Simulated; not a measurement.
Entries from a set of simulations; values are calculated unless marked as measured. Some values are withheld and marked by numbers in brackets.

```json
{"subject": "The 1T-HfSeTe bilayer (AA) between two gates", "lattice_ang": [[3.8774, -0.0, 0.0], [-1.9387, 3.3579, -0.0], [0.0, 0.0, 50.3939]], "atoms": [["Te", 0.6667, 0.3333, 0.4018], ["Hf", 0.0, 1.0, 0.4381], ["Se", 0.3333, 0.6667, 0.467], ["Te", 0.6667, 0.3333, 0.533], ["Hf", 1.0, 0.0, 0.5693], ["Se", 0.3333, 0.6667, 0.5982]], "method": "plane-wave DFT, r2SCAN-D4, built-in PAW (and 2 further levels or steps)", "program": "unnamed code", "settings_of_one_run": "cutoff 500 eV, 30×30×1 k-mesh, Fermi-Dirac occupations, smearing width 0.05 eV, 2 layers, stack 1T-HfSeTe bilayer (AA), gates two, alike, added electrons 0, PAW set soft 2, distance from the layer to a gate 4.5 Å", "cost": "10 runs, 40 min in all on 8 threads of Intel Xeon Platinum 8259CL at 2.50GHz (Skylake/Cascade Lake), shared host (the runs of this entry)", "notes": "The program’s warnings: xc potential rough in thin density. Spin-orbit coupling is left out, which matters for the bands of elements this heavy.", "results": {"gap_with_uncharged_gates": "0.194 eV", "gate_voltage_at_15x1e13_holes_per_cm2": "[1]", "gate_voltage_at_15x1e13_electrons_per_cm2": "+4.83 V", "total_capacitance_near_11p5x1e13_holes_per_cm2": "4.67 µF/cm²"}}
```

**Question.** What are the withheld values?

[1] gate voltage at 15×10¹³ holes per cm² (1T-HfSeTe bilayer, AA): -5.25 V. Putting 15×10¹³ holes per cm² on the layer takes -5.25 V on the gates; how far the Fermi level moves against the bands is taken for single layers without spin and with an even electron count alone.

[Logs are printed without paths, hosts, clocks, repeated set-up lines and the standing remarks that a program may print on its own settings, such as how far it seeks lower states.]

[Hosts, paths, dates, database ids (printed as entryN), source tags and the programs' standing remarks are cut or masked in the printed files.]

[Maps of the electrostatic potential energy from the program leave out the sawtooth potential of an applied field or a dipole correction, so their vacuum need not be flat; planar profiles and work functions include it.]
